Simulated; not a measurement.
```cif
data_fei2
_symmetry_space_group_name_H-M 'P 1'
_symmetry_Int_Tables_number 1
_cell_length_a 3.9637
_cell_length_b 3.9637
_cell_length_c 27.9491
_cell_angle_alpha 90.000
_cell_angle_beta 90.000
_cell_angle_gamma 120.000
_cell_volume 380.28
loop_
_atom_site_label
_atom_site_type_symbol
_atom_site_fract_x
_atom_site_fract_y
_atom_site_fract_z
_atom_site_occupancy
I1 I 0.66667 0.33333 0.32201 1
Fe2 Fe 0.00000 0.00000 0.38048 1
I3 I 0.33333 0.66667 0.43863 1
I4 I 0.66667 0.33333 0.56137 1
Fe5 Fe 0.00000 0.00000 0.61952 1
I6 I 0.33333 0.66667 0.67799 1
_calc_subject '1T-FeI2 bilayer (AA) in a perpendicular field'
_calc_method 'plane-wave DFT, PBE-D3(BJ), built-in PAW (and 1 further level or step)'
_calc_program 'unnamed code'
_calc_settings_of_one_run 'cutoff 420 eV, 18×18×1 k-mesh, smearing width 0.05 eV, collinear spin, 2 layers, stack 1T-FeI2 bilayer (AA), PAW set soft 2, starting moments 0.16 3.43 0.16 0.16 3.43 0.16 μB'
_calc_cost '9 runs, 15 min in all on 4 threads of AMD EPYC 9R14 (Zen 4), shared host (the runs of this entry)'
_calc_notes 'In doubt: warnings of the run leave room for a lower electronic state (in some of the runs), so energies may not be the lowest and differences between runs may mislead. The run is spin-polarised, with a total moment of 0.00 μB a cell (absolute 7.99). The program’s warnings: dispersion switch in reach, seeded moment not kept and stability check not made. Spin-orbit coupling is left out, which matters for the bands of elements this heavy. The program flags that a lower electronic or magnetic state may exist in some of these runs, so differences between them are in doubt.'
_calc_gap_without_field 'none'
_calc_work_function_upper_face '4.89 eV'
_calc_equivalent_conductor_thickness_atoms_held '12.1 Å'
```

[Logs are printed without paths, hosts, clocks, repeated set-up lines and the standing remarks that a program may print on its own settings, such as how far it seeks lower states.]

[Hosts, paths, dates, database ids (printed as entryN), source tags and the programs' standing remarks are cut or masked in the printed files.]

[Maps of the electrostatic potential energy from the program leave out the sawtooth potential of an applied field or a dipole correction, so their vacuum need not be flat; planar profiles and work functions include it.]
